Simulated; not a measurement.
## hcp Ti(0001) / fcc Al(111) interface: specific resistance

How much resistance does one hcp Ti(0001) / fcc Al(111) interface add to a current across the layers?

Calculated with an electronic-structure code; plane-wave DFT, PBE, PAW files; ballistic transport by layer matching (Landauer), zero bias; PAW set soft_1, in the first sound run; inputs show where later runs differ.

### 1. Starting point

The cell holds 21 atoms: 12 Ti and 9 Al. Cell: a = 2.906 Å, b = 2.906 Å, c = 49.375 Å, α = 90.0°, β = 90.0°, γ = 120.0°. It derives from Ti and Al. Regions: Ti, 12 atoms (12 Ti); Al, 9 atoms (9 Al). The structure's axis is c.

### 2. Transmission: PBE

Both metals share one in-plane lattice, the mean of the two, each at its own atomic volume. The two leads are named in the middle of each metal, so that only one of the cell's two interfaces is crossed. The mesh across the current, 48×48, is finer than the density's, because channels open and close sharply across the zone. Energies from -0.27 to 0.27 eV in steps of 0.036 eV cover the slope of the Fermi function at 300 K, so the program can form a conductance.

input.yaml

```yaml
crystal:
  lattice:
    - [2.9061735185, 0.0, 0.0]
    - [-1.4530867593, 2.5168200948, 0.0]
    - [0.0, 0.0, 49.3746506404]
  atoms:
    - { symbol: Ti, position: [0.0, 0.0, 0.0202533079] }
    - { symbol: Ti, position: [0.3333333333, 0.6666666667, 0.0691488429] }
    - { symbol: Ti, position: [0.0, 0.0, 0.1180443779] }
    - { symbol: Ti, position: [0.3333333333, 0.6666666667, 0.1669399129] }
    - { symbol: Ti, position: [0.0, 0.0, 0.215835448] }
    - { symbol: Ti, position: [0.3333333333, 0.6666666667, 0.264730983] }
    - { symbol: Ti, position: [0.0, 0.0, 0.313626518] }
    - { symbol: Ti, position: [0.3333333333, 0.6666666667, 0.362522053] }
    - { symbol: Ti, position: [0.0, 0.0, 0.4114175881] }
    - { symbol: Ti, position: [0.3333333333, 0.6666666667, 0.4603131231] }
    - { symbol: Ti, position: [0.0, 0.0, 0.5092086581] }
    - { symbol: Ti, position: [0.3333333333, 0.6666666667, 0.5581041932] }
    - { symbol: Al, position: [0.6666666667, 0.3333333333, 0.6055104929] }
    - { symbol: Al, position: [0.0, 0.0, 0.6514275573] }
    - { symbol: Al, position: [0.3333333333, 0.6666666667, 0.6973446217] }
    - { symbol: Al, position: [0.6666666667, 0.3333333333, 0.7432616861] }
    - { symbol: Al, position: [0.0, 0.0, 0.7891787505] }
    - { symbol: Al, position: [0.3333333333, 0.6666666667, 0.8350958149] }
    - { symbol: Al, position: [0.6666666667, 0.3333333333, 0.8810128793] }
    - { symbol: Al, position: [0.0, 0.0, 0.9269299437] }
    - { symbol: Al, position: [0.3333333333, 0.6666666667, 0.9728470081] }
kpoints:
  mp_grid: { grid: [15, 15, 1] }
hamiltonian:
  xc: pbe
  pseudopotentials: { kind: paw, paw: { folder: soft_1 } }
scf:
  occupations: { method: fermi_dirac, width: 0.1 }
output:
  transmission:
    leads: [[5, 7], [15, 16]]
    kmesh: [48, 48]
    e_range: [-0.27, 0.27]
    de: 0.036
  write_potential: true
  write_density: true
  volumetric_format: npy
  elf: true
```

Started as:

```
dft run input.yaml --threads 4 --pin off --max-ram 15360MiB --backend cpu --events-out ev --progress --plain --runs-dir out
```

Numbers of over 12 decimals in the logs are rounded to 6 here.

The program printed:

```text
Engine: dft, aarch64-unknown-linux-gnu
Pseudopotentials: kind: paw
Pseudopotential: Ti, paw, valence charge 12, recommended cutoff 420 eV (normal), soft_1/Ti.paw
Pseudopotential: Al, paw, valence charge 3, recommended cutoff 420 eV (normal), soft_1/Al.paw
Functional definition: PBE
  parameter kappa = 0.804
  parameter beta = 0.066725
  exchange = pbe_x(kappa = kappa, mu = beta*pi^2/3)
  correlation = pbe_c(beta = beta)
Crystal: 21 atoms, lattice volume = 361.142 Å³
Basis set: ecut = 420 eV, 7029 PW (Γ)
Bands: 107, of which v1, the nominal top of the filled ones, is band 86 counted from 1 (85 counted from 0)
Symmetry: 6 space group operations
Space group: P3m1 (ITA 156), of the structure as read, at distance tolerance 7.1e-5 Å
k-points: 27 of 225 (time reversal used)
Non-local potential: Ti, projectors of the file, l = 0: 3, l = 1: 2, l = 2: 3, l = 3: 1
Non-local potential: Al, projectors of the file, l = 0: 2, l = 1: 2, l = 2: 1
PAW form: soft (Blöchl's): semilocal exchange-correlation on the pseudo side does not see the compensation charge
PAW one-centre angular grid: Ti, 590 points (default); XC on 64 Gauss nodes
PAW one-centre angular grid: Al, 110 points (default); XC on 64 Gauss nodes
Initial density: superposition of atomic densities (chi_scale 0.1, normalization cell, long waves of neutral atoms (reshape's long-wave potential 4.67 eV rms, cloud 2.81 Å wide))
Initial wavefunctions: pseudopotential atomic-orbital guess
Functional: x = pbe(κ = 0.804, μ = 0.219515), c = pbe(β = 0.066725)
SCF iter   1: F=—  HF=-34839.749691 eV  |F-HF|=—  |Δ(HF+E_count)|=         —  Δρ=3.98e-2  dr2=8.86e2  ethr=3.10e-3  ⟨swp⟩=7.4  Hψ=11241  notcnv=0
preconditioner: auto → Kerker (q_TF=auto, 2.409 Å⁻¹)  [metal: Δε(μ)=0.002 eV  Ē_g=3.398 eV  σ=0.100 eV  W_gap=0.00  n_scr=36 (ndim 8)  ℏωp=16.9 eV  f_vac=0.000  D(μ)=23.64/eV (n_scr^D=276)]
SCF iter   2: F=—  HF=-34836.508284 eV  |F-HF|=—  |Δ(HF+E_count)|=    3.24e0  Δρ=2.43e-2  dr2=4.10e2  ethr=3.10e-3  ⟨swp⟩=2.6  Hψ=4535  notcnv=0
SCF iter   3: F=—  HF=-34834.109756 eV  |F-HF|=—  |Δ(HF+E_count)|=    2.40e0  Δρ=3.25e-3  dr2=1.17e0  ethr=3.10e-3  ⟨swp⟩=5.5  Hψ=7710  notcnv=0
SCF iter   4: F=—  HF=-34834.105220 eV  |F-HF|=—  |Δ(HF+E_count)|=   4.54e-3  Δρ=1.09e-3  dr2=3.96e-2  ethr=6.86e-4  ⟨swp⟩=2.1  Hψ=3517  notcnv=0  defer=4
SCF iter   5: F=—  HF=-34834.104613 eV  |F-HF|=—  |Δ(HF+E_count)|=   6.07e-4  Δρ=3.20e-4  dr2=1.46e-3  ethr=2.32e-5  ⟨swp⟩=2.1  Hψ=3361  notcnv=0
SCF iter   6: F=—  HF=-34834.104602 eV  |F-HF|=—  |Δ(HF+E_count)|=   1.15e-5  Δρ=6.75e-5  dr2=5.59e-5  ethr=8.55e-7  ⟨swp⟩=2.3  Hψ=3753  notcnv=0
SCF iter   7: F=—  HF=-34834.104688 eV  |F-HF|=—  |Δ(HF+E_count)|=   8.66e-5  Δρ=1.33e-5  dr2=4.83e-6  ethr=3.27e-8  ⟨swp⟩=2.2  Hψ=3842  notcnv=0
SCF iter   8: F=—  HF=-34834.104688 eV  |F-HF|=—  |Δ(HF+E_count)|=   1.05e-7  Δρ=3.54e-6  dr2=5.46e-7  ethr=2.83e-9  ⟨swp⟩=2.2  Hψ=3235  notcnv=0
SCF iter   9: F=-34834.104688 eV  HF=-34834.104688 eV  |F-HF|=2.46e-8  |Δ(HF+E_count)|=   7.64e-9  Δρ=9.50e-7  dr2=2.59e-8  ethr=5.85e-11  ⟨swp⟩=12.6  Hψ=9369  notcnv=0
SCF 1 converged in 9 iterations: F = -34834.104688 eV  dr2 = 2.59e-8
  greatest PAW one-centre occupation: 0.999 electrons in one spin orbital (limit 2), on the Ti atom at site 10 (counted from 0), in its partial waves of l = 0
transmission: 810 of 8029 steps passed
transmission: 1608 of 8029 steps passed
[...]
transmission: 8029 of 8029 steps passed
SCF converged after 9 iterations
Free energy (F): -34834.104688 eV
Harris-Foulkes:  -34834.104688 eV  (|F-HF|=2.46e-8)
Internal energy: -34833.461585 eV  (E = F + TS)
E sigma→0 (E₀):  -34833.783136 eV
Entropy (-TS):   -0.643104 eV (-30.624 meV/atom)
Fermi energy:    10.860057 eV
--- Per-component energies (eV) ---
  E_band       = -2070.653541
  E_kinetic    = 3569.691082
  E_local      = -206355.327565  (includes V_loc(G=0)·N_el)
  E_nonlocal   = 815.063196
  E_hartree    = 102010.254964
  E_xc         = -1730.786823
  E_vxc        = -2004.844733  (∫ρ·V_xc dr)
  E_paw        = -16729.434018  (= ΣΔE_a)
  E_vpaw       = -2115.839438  (= ΣTr[D̂ρ^β])
  E_aug_tail   = -0.001015  (compensation charges beyond the density's cutoff)
  E_ewald      = 83587.078595
  E_smearing   = -0.643104  (= −TS)
  E_closure    = -0.000000  (closes the sum)
  Σ components = -34834.104688   (vs F -34834.104688, Δ=0.00e0)
--- Band table (eV; the first three rows and the last of 27) ---
  k-point 0: bands = [... 82 lower, 11.4693, 11.6391, 11.6391, 11.6397, 11.6397, 11.6769, 11.6769, 11.6783, ... 17 higher]
  k-point 1: bands = [... 82 lower, 11.3722, 11.5488, 11.5527, 11.5977, 11.6243, 11.6852, 11.7110, 11.7148, ... 17 higher]
  k-point 2: bands = [... 82 lower, 11.1744, 11.3064, 11.3401, 11.4155, 11.4511, 11.5646, 11.6295, 11.6964, ... 17 higher]
  k-point 26: bands = [... 82 lower, 9.7749, 9.8076, 9.8093, 9.8241, 9.8249, 9.8678, 9.8716, 10.2409, ... 17 higher]
--- Transmission ---
  basis      : 61 plane waves across, 37 finite elements along
  points     : 217, standing for a mesh of 48 x 48
  filling    : by the input's occupations and mesh, since the crystals that have channels conduct as metals do. If one of these is a semiconductor, that mesh has misplaced its level
  energies   : 16 from -0.270000 to 0.270000 eV about the Fermi level, 0.036000 eV apart; the leads are filled to 0.000000 eV, and channels, transmission and decay are at 0.018000 eV
  crystal 0  : Ti2, at the sites [5, 7], period 4.8284 Å, over 28.97 Å; its Hamiltonian steps by up to 7.9 meV
    offset         : up to 0.0000 Å between an atom of the period and one for which it stands
    filled         : 39.8 meV under the level at which it is neutral
    channels       : 6.223958e-1 a spin
    conductance    : 6.5158e14 S/m² at 300 K; may be off by some 0.0 % by where its bands' edges are placed, 2.7 % from the k-mesh, 6.7 % from the distance to neutral
    slowest decay  : 0.0266 /Å at (0.3750, 0.1667)
  crystal 1  : Al1, at the sites [15, 16], period 2.2671 Å, over 20.40 Å; its Hamiltonian steps by up to 9.6 meV
    offset         : up to 0.0000 Å between an atom of the period and one for which it stands
    filled         : 8.2 meV under the level at which it is neutral
    channels       : 1.305122e0 a spin
    conductance    : 1.3809e15 S/m² at 300 K; may be off by some 0.0 % by where its bands' edges are placed, 1.6 % from the k-mesh, 0.2 % from the distance to neutral
    slowest decay  : 0.0481 /Å at (0.3333, 0.3125)
  junction   : crystal 0 to crystal 1, 14.98 to 37.13 Å
    transmission   : 2.341151e-1 a spin
    conductance    : 2.4235e14 S/m² at 300 K (2.4411e14 on every other point, 2.4212e14 on every other energy)
    error estimate : 0.1 % from the energy spacing and 0.1 % from band edges of the leads and from resonances (wavevectors taken as independent; lower de), 3.9 % from the k-mesh, 7.9 % from the steps of its leads' Hamiltonians or their offsets (lay more layers), 9.0 % from the distance to neutral
    resistance     : 2.9969e-3 Ω µm² beyond half of each lead's own
```

The job ended after 3.1 min (4 threads of Arm Neoverse V1, shared host; peak memory 1.5 GiB; 11 min of CPU time).

Reading the cycles: dr2 is the Hartree energy of the density residual (eV), the measure of convergence; HF is the Harris–Foulkes estimate of the energy, which meets the free energy F at convergence.

Numbers from this step:

```yaml
free_energy: -34834.1047 eV
energy_at_zero_smearing: -34833.7831 eV
fermi_energy: 10.86 eV
cell_area: 7.314 Å²
step_of_the_lead_s_potential: 7.9 meV
ballistic_conductance_of_the_lead: 6.52e14 S/m²
estimated_errors_of_the_lead_s_conductance: 0, 2.7, 6.7 % (band edges, k-mesh, distance from neutral)
lead_conductance_per_cell: 0.6151 G₀
step_of_the_upper_lead_s_potential: 9.6 meV
ballistic_conductance_of_the_upper_lead: 1.38e15 S/m²
conductance_of_the_junction: 2.42e14 S/m²
junction_conductance_per_cell: 0.2288 G₀
estimated_errors_of_the_junction_s_conductance: 0.1, 0.1, 3.9, 7.9, 9 % (energy step, band edges, k-mesh, leads' steps, distance from neutral)
area_resistance_that_the_stack_adds_contact_term_taken_off_spin_by_spin: 2.997 fΩ m²
```

Per spin. The transmission, zone mean by energy, zero at the Fermi level:

| energy (eV) | transmission, zone mean |
| --- | --- |
| -0.270 | 0.163 |
| -0.234 | 0.184 |
| -0.198 | 0.181 |
| -0.162 | 0.191 |
| -0.126 | 0.191 |
| -0.090 | 0.202 |
| -0.054 | 0.209 |
| -0.018 | 0.217 |
| 0.018 | 0.234 |
| 0.054 | 0.250 |
| 0.090 | 0.277 |
| 0.126 | 0.324 |
| 0.162 | 0.369 |
| 0.198 | 0.426 |
| 0.234 | 0.494 |
| 0.270 | 0.522 |

Per spin. Open channels, zone mean against energy, zero at the Fermi level:

| energy (eV) | lead | upper lead |
| --- | --- | --- |
| -0.270 | 0.474 | 1.26 |
| -0.234 | 0.565 | 1.27 |
| -0.198 | 0.542 | 1.27 |
| -0.162 | 0.578 | 1.28 |
| -0.126 | 0.581 | 1.28 |
| -0.090 | 0.576 | 1.30 |
| -0.054 | 0.586 | 1.29 |
| -0.018 | 0.591 | 1.29 |
| 0.018 | 0.622 | 1.31 |
| 0.054 | 0.643 | 1.32 |
| 0.090 | 0.711 | 1.34 |
| 0.126 | 0.841 | 1.37 |
| 0.162 | 0.958 | 1.38 |
| 0.198 | 1.08 | 1.39 |
| 0.234 | 1.23 | 1.40 |
| 0.270 | 1.25 | 1.40 |

Transmission over k1 and k2. At -0.0180 eV from the Fermi level (the log's summary may quote the solved energy on the other side of it).

Ten even steps from '_' (0.00) to '@' (1.43), each cell a mean:
```
______________....______________________::@@%%**@@**..______
________________________________________::%%**--::**##::____
________________________________________::%%====..--==##==__
________________________________________..%%##--____::--%%##
==________________________________________++##==..----..==%%
++..______________::::::::::..______________--**%%**++++##%%
::______________--====------====::____________..==**##**####
________________--==--::::::::------________________________
________________----::..........::----::____________________
________________--==::..............::--::__________________
________________::==--::..............::==--________________
__________________--==--..............::--==..______________
____________________::----..............--==::______________
______________________..----::........::--==::______________
__::::::::..______________--==----::----====::______________
%%@@%%##%%@@%%::____________..--==========--..____________..
****========++++==________________________________________..
**%%--........++@@==________________________________________
__++%%==--__::==####________________________________________
____--**++::..--**##________________________________________
______..**%%++++@@##________________________________________
__________==%%++%%**______________________--==--..__________
```
Columns: k1 (b1) from -0.5 to 0.479; rows upwards: k2 (b2) from -0.5 to 0.479.

Open channels over k1 and k2. At -0.0180 eV from the Fermi level (the log's summary may quote the solved energy on the other side of it).

Ten even steps from '_' (0.00) to '@' (2.00), each cell a mean:
```
______________::--______________________--@@@@@@@@%%..______
________________________________________--@@@@@@@@@@@@--____
________________________________________--@@@@@@@@@@@@@@**__
________________________________________::@@@@@@@@@@@@@@@@%%
++________________________________________==@@@@@@@@@@@@@@@@
@@::____________..==++========______________##@@@@@@@@@@@@@@
::______________%%@@##########@@**____________..==%%%%%%%%%%
________________%%**============**##::______________________
________________%%**==++##%%%%**++++##==____________________
________________%%**==++@@@@@@@@@@++++##**__________________
________________++%%==++%%@@@@@@@@@@++==##%%________________
________________..##**++**@@@@@@@@@@%%====%%==______________
____________________++##++++%%@@@@@@%%====%%==______________
______________________::%%**==++****++====%%==______________
..--------::____________..**##**========++@@==______________
@@@@@@@@@@@@%%==____________==##@@@@@@@@@@@@::____________::
@@@@@@@@@@@@@@@@##________________________________________--
**@@@@@@@@@@@@@@@@==________________________________________
..##@@@@@@@@@@@@@@@@________________________________________
____==@@@@@@@@@@@@@@________________________________________
______::%%@@@@@@@@@@________________________________________
__________++%%@@@@##______________________==@@++..__________
```
Columns: k1 (b1) from -0.5 to 0.479; rows upwards: k2 (b2) from -0.5 to 0.479.

ELF in the ca plane at fractional y = 0.667, with atoms of Ti and Al within 0.2 Å of it. It is the smooth field of the valence electrons, not physical close to the nuclei.

Ten even steps from '0' (0.09) to '9' (0.72), each cell a mean:
```
10353112440032025421236876678887666667876666
10353113540032025421246876678887666667876666
01320221132010132012103787776777777777777777
34314885125323451279721578764456788862137888
88428999327888961699960478753235788840206887
88428989427889961798960478752235688840406887
45314996125434551389820578754346788861027888
01310231132000132023103688776677787776677778
```
Columns run along c (16.0 Å, from fractional 0.42 to 0.74 of the cell), rows up along a (2.9 Å). Atoms in or near the plane, at fractional coordinates: Ti at (0.46, 0.33), Ti at (0.56, 0.33), Al at (0.70, 0.33).

Valence density in the ca plane at fractional y = 0.667, with atoms of Ti and Al within 0.2 Å of it. It is the smooth field of the valence electrons, not physical close to the nuclei.

Ten steps, logarithmic in the rise over the least value, from '0' (0 e/Å³) to '9' (10 e/Å³), each cell a mean:
```
32111111111343211112111111111111111111111111
32111111111343211111111111111111111111111111
21112332111232211234321111111111111111111111
21125776311122112477631111111111111111111111
11137998421122112699852111111011111210001111
11137998421122112699952111110011111210001111
21125786311122112478741111111111111111011111
21112443111222211234321111111111111111111111
```
Columns run along c (16.0 Å, from fractional 0.42 to 0.74 of the cell), rows up along a (2.9 Å). Atoms in or near the plane, at fractional coordinates: Ti at (0.46, 0.33), Ti at (0.56, 0.33), Al at (0.70, 0.33).

Electrostatic potential energy in the ca plane at fractional y = 0.667, with atoms of Ti and Al within 0.2 Å of it. With pseudopotentials it is smooth inside the atoms' cores, unlike the true potential.

Ten even steps from '0' (-31 eV) to '9' (13 eV), each cell a mean:
```
68999999998655799999999976689986679999999987
68999999998645799999999976689986679999999987
79998667999877899865689987789987789987678998
99984113799999998521258999999999999866667999
99961000589999998200038999999999999868976899
99961000489999997200038999999999999868986899
99973102699999998510158999999999999866767999
89997557899877899865689988889988789987678998
```
Columns run along c (16.0 Å, from fractional 0.42 to 0.74 of the cell; values clipped at the 3rd and 97th percentile), rows up along a (2.9 Å). Atoms in or near the plane, at fractional coordinates: Ti at (0.46, 0.33), Ti at (0.56, 0.33), Al at (0.70, 0.33).

The larger of the two leads' potential steps is 9.6 meV from period to period, small in itself. The program estimates the junction's conductance to 3.9 % from the k-mesh, 9 % from the leads' distance from neutral and 7.9 % from their steps.

### 3. Resistance: PBE

This step: plane-wave DFT, PBE, PAW files; ballistic transport by layer matching (Landauer), zero bias; specific resistance of one interface, 1/T less the mean of the leads' 1/N; PAW set soft_1.

This step gave:

```yaml
area_resistance: 3.013 fΩ m²
t_over_the_leads_mean_channel_count: 0.2380
twice_the_interface_resistance_2ar_or_2ar_star_for_magnets: 6.026 fΩ m²
```

Twice the interface resistance is 6.03 fΩ m² here.

By hand, with T and the leads' channels N averaged over the energies near the Fermi level: RA = A (h/2e²)(1/T − ½[1/N₁ + 1/N₂]) = 7.314×10⁻²⁰ m² × 12 906 Ω × (1/0.2276 − ½[1/0.6107 + 1/1.302]) = 3.01 fΩ m².

(Continued in part 2 of 3.)

[Logs are printed without paths, hosts, clocks, repeated set-up lines and the standing remarks that a program may print on its own settings, such as how far it seeks lower states.]

[Hosts, paths, dates, database ids (printed as entryN), source tags and the programs' standing remarks are cut or masked in the printed files.]
